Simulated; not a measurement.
# Changed inputs in constrained RPA: WS2 (1T sheet)

Wanted: the sensitivity and cost of U and J for WS2 (1T sheet).

Program: an electronic-structure code. Level of theory: constrained RPA on PBE, plane waves, PAW. Results are calculated unless marked as measured.

**1. Set-up**

The cell holds 3 atoms: 1 W and 2 S. Cell: a = 3.205 Å, b = 3.205 Å, c = 29.617 Å, α = 90.0°, β = 90.0°, γ = 120.0°. Vacuum lies along c.

The structure was relaxed with PBE. The structure was generated from a model, not taken from a measurement. The runs that relaxed it are not among those shown. The program's search for lower electronic states was switched off, so nothing shows that the state found is the lowest. Spin-orbit coupling is left out unless a step names it. The default PAW set here is soft_2. Its files were made with PBE. The Coulomb interaction is cut off across the vacuum.

**2. Base: W t2g + anion p, bands v7 to c2, 6×6×1 mesh, medium accuracy**

Constrained RPA screens the interaction with every transition except those inside the target bands, which a later many-body model would treat itself.

Input file input.yaml:

```yaml
crystal:
  lattice:
    - [0.0, 2.26637221, 2.26637221]
    - [2.26637221, -2.26637221, 0.0]
    - [17.09949059, 17.09949059, -17.09949059]
  atoms:
    - { symbol: W, position: [0.0, 0.0, 0.3192165679] }
    - { symbol: S, position: [0.3333333333, 0.6666666667, 0.3725653752] }
    - { symbol: S, position: [0.6666666667, 0.3333333333, 0.2658677606] }
  periodic: [true, true, false]
kpoints:
  mp_grid: { grid: [12, 12, 1] }
hamiltonian:
  xc: pbe
scf:
  occupations: { method: gaussian, width: 0.08 }
  n_extra_bands: 19
  max_iter: 150
  lower_state_search: "off"
output:
  crpa:
    kmesh: [6, 6, 1]
    target_bands: [v7, c2]
    projections:
      - { species: W, l: d, shell: 5, orbitals: [dxz, dyz, dxy] }
      - { species: S, l: p, shell: 3 }
  local_orbitals:
    kmesh: [12, 12, 1]
    orbitals:
      - { species: W, l: d, shell: 5, orbitals: [dxz, dyz, dxy] }
      - { species: S, l: p, shell: 3 }
    window: { bands: [v7, c2] }
    seedname: lo
```

Run with:

```
dft run input.yaml --threads 4 --pin off --max-ram 14745MiB --backend cpu --events-out ev --progress --plain --runs-dir out
```

Numbers of over 12 decimals in the logs are rounded to 6 here.

The log of the run:

```text
scf.n_extra_bands = 19 over 13 filled bands (N_el = 26.0): the run solves 32 bands
Engine: dft, aarch64-unknown-linux-gnu
Pseudopotentials: kind: paw
Pseudopotential: W, paw, valence charge 14, recommended cutoff 420 eV (normal), W.paw
Pseudopotential: S, paw, valence charge 6, recommended cutoff 420 eV (normal), S.paw
Functional definition: PBE
  parameter kappa = 0.804
  parameter beta = 0.066725
  exchange = pbe_x(kappa = kappa, mu = beta*pi^2/3)
  correlation = pbe_c(beta = beta)
Crystal: 3 atoms, lattice volume = 263.492 Å³
Basis set: ecut = 420 eV, 5211 PW (Γ)
Bands: 32, of which v1, the nominal top of the filled ones, is band 13 counted from 1 (12 counted from 0)
Symmetry: 12 space group operations
Space group: P-3m1 (ITA 164), of the structure as read, at distance tolerance 6.4e-5 Å
k-points: 19 of 144
Non-local potential: W, projectors of the file, l = 0: 3, l = 1: 2, l = 2: 2, l = 3: 1
Non-local potential: S, projectors of the file, l = 0: 2, l = 1: 2, l = 2: 2
PAW form: soft (Blöchl's): semilocal exchange-correlation on the pseudo side does not see the compensation charge
PAW one-centre angular grid: W, 590 points (default); XC on 64 Gauss nodes
PAW one-centre angular grid: S, 110 points (default); XC on 64 Gauss nodes
Initial density: superposition of atomic densities (neutral atoms: chi_scale 0, normalization atom), corrected by the library's trained network
Initial wavefunctions: pseudopotential atomic-orbital guess
Functional: x = pbe(κ = 0.804, μ = 0.219515), c = pbe(β = 0.066725)
SCF iter   1: F=—  HF=-12190.537359 eV  |F-HF|=—  |Δ(HF+E_count)|=         —  Δρ=1.98e-3  dr2=1.30e-2  ethr=1.77e-3  ⟨swp⟩=12.5  Hψ=5367  notcnv=0  defer=134
preconditioner: auto → LDOS  [metal: Δε(μ)=0.071 eV  Ē_g=13.724 eV  σ=0.080 eV  W_gap=0.47  n_scr=16 (ndim 8)  ℏωp=9.7 eV  f_vac=0.762  D(μ)=2.72/eV (n_scr^D=12)  β→1.0]
SCF iter   2: F=—  HF=-12190.538579 eV  |F-HF|=—  |Δ(HF+E_count)|=   1.22e-3  Δρ=7.96e-4  dr2=1.43e-3  ethr=4.99e-5  ⟨swp⟩=3.4  Hψ=1284  notcnv=0  defer=248
SCF iter   3: F=—  HF=-12190.538407 eV  |F-HF|=—  |Δ(HF+E_count)|=   1.73e-4  Δρ=2.10e-4  dr2=2.28e-4  ethr=5.51e-6  ⟨swp⟩=4.0  Hψ=925  notcnv=0  defer=248
SCF iter   4: F=—  HF=-12190.538404 eV  |F-HF|=—  |Δ(HF+E_count)|=   2.96e-6  Δρ=7.29e-5  dr2=2.04e-5  ethr=8.76e-7  ⟨swp⟩=2.5  Hψ=582  notcnv=0  defer=248
SCF iter   5: F=—  HF=-12190.538402 eV  |F-HF|=—  |Δ(HF+E_count)|=   1.33e-6  Δρ=1.84e-5  dr2=3.13e-6  ethr=7.85e-8  ⟨swp⟩=3.4  Hψ=842  notcnv=0  defer=248
SCF iter   6: F=-12190.538402 eV  HF=-12190.538402 eV  |F-HF|=3.30e-8  |Δ(HF+E_count)|=   2.46e-7  Δρ=3.90e-6  dr2=6.03e-8  ethr=3.85e-10  ⟨swp⟩=19.8  Hψ=6338  notcnv=0
SCF 1 converged in 6 iterations: F = -12190.538402 eV  dr2 = 6.03e-8
[...]
NSCF: frozen V_eff on 22 k-points
[...]
cRPA screening: q 26/36 (q-point 12)
cRPA screening: q 28/36 (q-point 15)
cRPA screening: q 30/36 (q-point 16)
cRPA screening: q 34/36 (q-point 17)
cRPA screening: q 36/36 (q-point 22)
SCF converged after 6 iterations
Free energy (F): -12190.538402 eV
Harris-Foulkes:  -12190.538402 eV  (|F-HF|=3.30e-8)
Internal energy: -12190.529687 eV  (E = F + TS)
E sigma→0 (E₀):  -12190.534045 eV
Entropy (-TS):   -0.008715 eV (-2.905 meV/atom)
Fermi energy:    -4.894293 eV
--- Per-component energies (eV) ---
  E_band       = -622.743788
  E_kinetic    = 664.293091
  E_local      = -42578.187202  (includes V_loc(G=0)·N_el)
  E_nonlocal   = 57.532899
  E_hartree    = 20891.063440
  E_xc         = -461.016313
  E_vxc        = -413.491375  (∫ρ·V_xc dr)
  E_paw        = -9763.084894  (= ΣΔE_a)
  E_vpaw       = -135.052445  (= ΣTr[D̂ρ^β])
  E_aug_tail   = -0.000057  (compensation charges beyond the density's cutoff)
  E_ewald      = 18998.869351
  E_smearing   = -0.008715  (= −TS)
  E_closure    = -0.000000  (closes the sum)
  Σ components = -12190.538402   (vs F -12190.538402, Δ=0.00e0)
--- Band table (eV; the first three rows and the last of 19) ---
  k-point 0: bands = [... 9 lower, -8.1222, -5.7728, -5.6967, -5.6967, -5.4382, -5.4382, -1.5104, -1.5104, ... 15 higher]
  k-point 1: bands = [... 9 lower, -7.7888, -6.6654, -6.2935, -5.7975, -4.9426, -4.8473, -1.8617, -1.5531, ... 15 higher]
  k-point 2: bands = [... 9 lower, -8.1489, -7.3867, -6.8464, -5.9977, -4.5704, -4.3032, -2.2754, -1.5748, ... 15 higher]
  k-point 18: bands = [... 9 lower, -9.0606, -9.0606, -8.9238, -4.2338, -4.2338, -4.0358, -1.2598, -1.2598, ... 15 higher]
  the weakly bound empty levels are not read free of the cell's end (no_gap_told)
--- cRPA (band scheme, projected local orbitals): target bands 7..15 (1-based), 9 Wannier function(s), 6×6×1 mesh, 30 bands' worth read of 35 solved, ecut_chi 136.0 eV, v(q+G=0) probe_charge, pair densities all_electron ---
  χ-basis size per q: N_G = 855..981
  window electrons = 14.0000, filled by tetrahedron_uncorrected; constrained ε̄⁻¹(q = 0, 0) head = 0.675032; min gauge Gram eig = 0.3896
  Kanamori averages over each shell's own Wannier functions (sites counted from 0, functions from 1):
  Each shell's averages of U are screened by what lies outside the whole window alone: parameters of one model of all the shells.
    Site 0, 5D, 3 of 5 d orbitals (Wannier functions 1, 2, 3; wannier90's mr 2, 3, 5):
      screened: U = 4.4303 eV, U' = 3.6475 eV, J = 0.3637 eV
      screened, to within: U = 7.8e-3 eV, U' = 7.8e-3 eV, J = 5.6e-4 eV
      bare: V = 12.3742 eV, V' = 11.3079 eV, J = 0.4973 eV
    Site 1, 3P, 3 of 3 p orbitals (Wannier functions 4, 5, 6; wannier90's mr 1, 2, 3):
      screened: U = 4.6468 eV, U' = 3.7276 eV, J = 0.3688 eV
      screened, to within: U = 8.3e-3 eV, U' = 8.3e-3 eV, J = 7.1e-4 eV
      bare: V = 11.6688 eV, V' = 10.1586 eV, J = 0.5973 eV
    Site 2, 3P, 3 of 3 p orbitals (Wannier functions 7, 8, 9; wannier90's mr 1, 2, 3):
      screened: U = 4.6468 eV, U' = 3.7276 eV, J = 0.3688 eV
      screened, to within: U = 8.3e-3 eV, U' = 8.3e-3 eV, J = 7.1e-4 eV
      bare: V = 11.6688 eV, V' = 10.1586 eV, J = 0.5973 eV
  Hermiticity witness max|P − P†| over intra, direct and exchange elements: 8.44e-15 eV (screened), 8.21e-17 eV (bare)
  Reality witness max|Im| over intra, direct and exchange elements: 2.84e-12 eV (screened), 9.00e-12 eV (bare)
```

The job ended after 3.9 min (4 threads of Arm Neoverse V1, shared host; peak memory 1.6 GiB; 15 min of CPU time).

In the SCF lines HF is the Harris–Foulkes energy and dr2 the Hartree energy of the density residual, in eV; the loop may stop once dr2 is under the threshold and the program's other checks hold. Hψ counts applications of the Hamiltonian.

This step gave:

```yaml
u: 4.430 eV
u_prime_inter_orbital: 3.647 eV
j: 0.3637 eV
bare_v: 12.37 eV
bare_j: 0.4973 eV
stated_bound_on_u: 0.007783 eV
u_over_bare_v: 0.3580
electrons_in_the_window: 14.00
head_of_the_constrained_inverse_dielectric_matrix: 0.6750
least_eigenvalue_of_the_projection_s_overlap: 0.3896
target_functions: 9
bands_in_the_sums: 30
r_m_s_miss_of_the_model_bands: 0.002181 eV
width_of_the_target_bands: 9.839 eV
weight_of_the_projected_orbitals_in_the_window: 0.9382
```

On the W t2g shell, screening brings the on-site interaction from 12.4 eV down to U = 4.43 eV.

**3. Changed: 9×9×1 mesh**

Changes to input.yaml since step 2:

```diff
@@ -21,3 +21,3 @@
   crpa:
-    kmesh: [6, 6, 1]
+    kmesh: [9, 9, 1]
     target_bands: [v7, c2]
@@ -26,8 +26 @@
       - { species: S, l: p, shell: 3 }
-  local_orbitals:
-    kmesh: [12, 12, 1]
-    orbitals:
-      - { species: W, l: d, shell: 5, orbitals: [dxz, dyz, dxy] }
-      - { species: S, l: p, shell: 3 }
-    window: { bands: [v7, c2] }
-    seedname: lo
```

The log of the run:

```text
[...]
Crystal: 3 atoms, lattice volume = 263.492 Å³
Basis set: ecut = 420 eV, 5211 PW (Γ)
Bands: 32, of which v1, the nominal top of the filled ones, is band 13 counted from 1 (12 counted from 0)
Symmetry: 12 space group operations
[...]
k-points: 19 of 144
[...]
SCF iter   1: F=—  HF=-12190.537359 eV  |F-HF|=—  |Δ(HF+E_count)|=         —  Δρ=1.98e-3  dr2=1.30e-2  ethr=1.77e-3  ⟨swp⟩=12.5  Hψ=5367  notcnv=0  defer=134
[...]
SCF iter   6: F=-12190.538402 eV  HF=-12190.538402 eV  |F-HF|=3.30e-8  |Δ(HF+E_count)|=   2.46e-7  Δρ=3.90e-6  dr2=6.03e-8  ethr=3.85e-10  ⟨swp⟩=19.8  Hψ=6338  notcnv=0
SCF 1 converged in 6 iterations: F = -12190.538402 eV  dr2 = 6.03e-8
[...]
NSCF: frozen V_eff on 12 k-points
[...]
cRPA screening: q 1/81
cRPA screening: q 2/81
cRPA screening: q 6/81 (q-point 3)
cRPA screening: q 10/81 (q-point 4)
cRPA screening: q 14/81 (q-point 5)
[...]
k-point 18: bands = [... 9 lower, -9.0606, -9.0606, -8.9238, -4.2338, -4.2338, -4.0358, -1.2598, -1.2598, ... 15 higher]
  the weakly bound empty levels are not read free of the cell's end (no_gap_told)
[...]
χ-basis size per q: N_G = 855..981
[...]
Site 0, 5D, 3 of 5 d orbitals (Wannier functions 1, 2, 3; wannier90's mr 2, 3, 5):
      screened: U = 4.4301 eV, U' = 3.6499 eV, J = 0.3623 eV
      screened, to within: U = 7.5e-3 eV, U' = 7.5e-3 eV, J = 5.4e-4 eV
      bare: V = 12.3270 eV, V' = 11.2637 eV, J = 0.4954 eV
    Site 1, 3P, 3 of 3 p orbitals (Wannier functions 4, 5, 6; wannier90's mr 1, 2, 3):
      screened: U = 4.6517 eV, U' = 3.7334 eV, J = 0.3687 eV
      screened, to within: U = 7.9e-3 eV, U' = 7.9e-3 eV, J = 6.6e-4 eV
      bare: V = 11.6528 eV, V' = 10.1433 eV, J = 0.5972 eV
    Site 2, 3P, 3 of 3 p orbitals (Wannier functions 7, 8, 9; wannier90's mr 1, 2, 3):
      screened: U = 4.6517 eV, U' = 3.7334 eV, J = 0.3687 eV
      screened, to within: U = 7.9e-3 eV, U' = 7.9e-3 eV, J = 6.6e-4 eV
      bare: V = 11.6528 eV, V' = 10.1433 eV, J = 0.5972 eV
[...]
[key lines of the parts left out:]
SCF converged after 6 iterations
Free energy (F): -12190.538402 eV
Fermi energy:    -4.894293 eV
```

Run time: 14 min. Hardware: 4 threads; peak memory 1.8 GiB; 56 min of CPU time.

This step gave:

```
U                                                 : 4.430 eV
U prime (inter-orbital)                           : 3.650 eV
J                                                 : 0.3623 eV
bare V                                            : 12.33 eV
bare J                                            : 0.4954 eV
stated bound on U                                 : 0.007405 eV
U over bare V                                     : 0.3594
electrons in the window                           : 14.00
head of the constrained inverse dielectric matrix : 0.6997
least eigenvalue of the projection's overlap      : 0.3896
target functions                                  : 9
bands in the sums                                 : 30
width of the target bands                         : 9.839 eV
weight of the projected orbitals in the window    : 0.9382
```

On the W t2g shell, screening brings the on-site interaction from 12.3 eV down to U = 4.43 eV.

**4. Changed: 3×3×1 mesh**

Changes to input.yaml since step 3:

```diff
@@ -21,3 +21,3 @@
   crpa:
-    kmesh: [9, 9, 1]
+    kmesh: [3, 3, 1]
     target_bands: [v7, c2]
```

The log of the run:

```text
[...]
Crystal: 3 atoms, lattice volume = 263.492 Å³
Basis set: ecut = 420 eV, 5211 PW (Γ)
Bands: 32, of which v1, the nominal top of the filled ones, is band 13 counted from 1 (12 counted from 0)
Symmetry: 12 space group operations
[...]
k-points: 19 of 144
[...]
screened: U = 4.8990 eV, U' = 3.9864 eV, J = 0.3669 eV
      screened, to within: U = 1.2e-2 eV, U' = 1.2e-2 eV, J = 8.9e-4 eV
      bare: V = 11.7399 eV, V' = 10.2399 eV, J = 0.5923 eV
    Site 2, 3P, 3 of 3 p orbitals (Wannier functions 7, 8, 9; wannier90's mr 1, 2, 3):
      screened: U = 4.8990 eV, U' = 3.9864 eV, J = 0.3669 eV
      screened, to within: U = 1.2e-2 eV, U' = 1.2e-2 eV, J = 8.9e-4 eV
      bare: V = 11.7399 eV, V' = 10.2399 eV, J = 0.5923 eV
[...]
[key lines of the parts left out:]
SCF converged after 6 iterations
Free energy (F): -12190.538402 eV
Fermi energy:    -4.894293 eV
```

Elapsed: 39 s, on 4 threads; peak memory 1.6 GiB.

This step gave:

```
U                                                 : 4.537 eV
U prime (inter-orbital)                           : 3.773 eV
J                                                 : 0.3516 eV
bare V                                            : 12.27 eV
bare J                                            : 0.4833 eV
stated bound on U                                 : 0.01031 eV
U over bare V                                     : 0.3698
electrons in the window                           : 14.00
head of the constrained inverse dielectric matrix : 0.6865
least eigenvalue of the projection's overlap      : 0.3896
target functions                                  : 9
bands in the sums                                 : 30
width of the target bands                         : 9.839 eV
weight of the projected orbitals in the window    : 0.9382
```

On the W t2g shell, screening brings the on-site interaction from 12.3 eV down to U = 4.54 eV.

**5. Changed: sums over states on smooth products**

Changes to input.yaml since step 4:

```diff
@@ -21,3 +21,3 @@
   crpa:
-    kmesh: [3, 3, 1]
+    kmesh: [6, 6, 1]
     target_bands: [v7, c2]
@@ -26 +26,5 @@
       - { species: S, l: p, shell: 3 }
+    accuracy: sum_over_states
+    pair_densities: pseudo
+    n_empty_bands: 26
+    ecut_chi: 136
```

The log of the run:

```text
[...]
Crystal: 3 atoms, lattice volume = 263.492 Å³
Basis set: ecut = 420 eV, 5211 PW (Γ)
Bands: 32, of which v1, the nominal top of the filled ones, is band 13 counted from 1 (12 counted from 0)
Symmetry: 12 space group operations
[...]
k-points: 19 of 144
[...]
screened: U = 4.7055 eV, U' = 3.7668 eV, J = 0.4323 eV
      bare: V = 12.3742 eV, V' = 11.3079 eV, J = 0.4973 eV
    Site 1, 3P, 3 of 3 p orbitals (Wannier functions 4, 5, 6; wannier90's mr 1, 2, 3):
      screened: U = 5.0098 eV, U' = 3.8736 eV, J = 0.4492 eV
      bare: V = 11.6688 eV, V' = 10.1586 eV, J = 0.5973 eV
    Site 2, 3P, 3 of 3 p orbitals (Wannier functions 7, 8, 9; wannier90's mr 1, 2, 3):
      screened: U = 5.0098 eV, U' = 3.8736 eV, J = 0.4492 eV
      bare: V = 11.6688 eV, V' = 10.1586 eV, J = 0.5973 eV
[...]
[key lines of the parts left out:]
SCF converged after 6 iterations
Free energy (F): -12190.538402 eV
Fermi energy:    -4.894293 eV
```

Elapsed: 19 s, on 4 threads; peak memory 0.72 GiB; 72 s of CPU time.

This variant gives U = 4.71 eV against 4.43 eV. It is a finite sum over empty states with no bound on its error and stays out of the table below.

**6. Changed: sums over states**

Changes to input.yaml since step 5:

```diff
@@ -27,4 +27,3 @@
     accuracy: sum_over_states
-    pair_densities: pseudo
     n_empty_bands: 26
-    ecut_chi: 136
+    ecut_chi: 70
```

The log of the run:

```text
[...]
Crystal: 3 atoms, lattice volume = 263.492 Å³
Basis set: ecut = 420 eV, 5211 PW (Γ)
Bands: 32, of which v1, the nominal top of the filled ones, is band 13 counted from 1 (12 counted from 0)
Symmetry: 12 space group operations
[...]
k-points: 19 of 144
[...]
screened: U = 4.5635 eV, U' = 3.6935 eV, J = 0.3989 eV
      bare: V = 12.3742 eV, V' = 11.3079 eV, J = 0.4973 eV
    Site 1, 3P, 3 of 3 p orbitals (Wannier functions 4, 5, 6; wannier90's mr 1, 2, 3):
      screened: U = 4.9325 eV, U' = 3.8366 eV, J = 0.4324 eV
      bare: V = 11.6688 eV, V' = 10.1586 eV, J = 0.5973 eV
    Site 2, 3P, 3 of 3 p orbitals (Wannier functions 7, 8, 9; wannier90's mr 1, 2, 3):
      screened: U = 4.9325 eV, U' = 3.8366 eV, J = 0.4324 eV
      bare: V = 11.6688 eV, V' = 10.1586 eV, J = 0.5973 eV
[...]
[key lines of the parts left out:]
SCF converged after 6 iterations
Free energy (F): -12190.538402 eV
Fermi energy:    -4.894293 eV
```

It took 32 s on 4 threads; peak memory 0.82 GiB; 2 min of CPU time.

This variant gives U = 4.56 eV against 4.43 eV. It is a finite sum over empty states with no bound on its error and stays out of the table below.

[end of part 1 of 2]

[Paths, hosts, dates, memory and timing lines, banners, echoed tables and standing remarks are left out of the program output.]

[Logs are printed without paths, hosts, clocks, repeated set-up lines and the standing remarks that a program may print on its own settings, such as how far it seeks lower states.]

[Runs of the session that timed out or met a known fault of the program may be left out.]

[Hosts, paths, dates, database ids (printed as entryN), source tags and the programs' standing remarks are cut or masked in the printed files.]
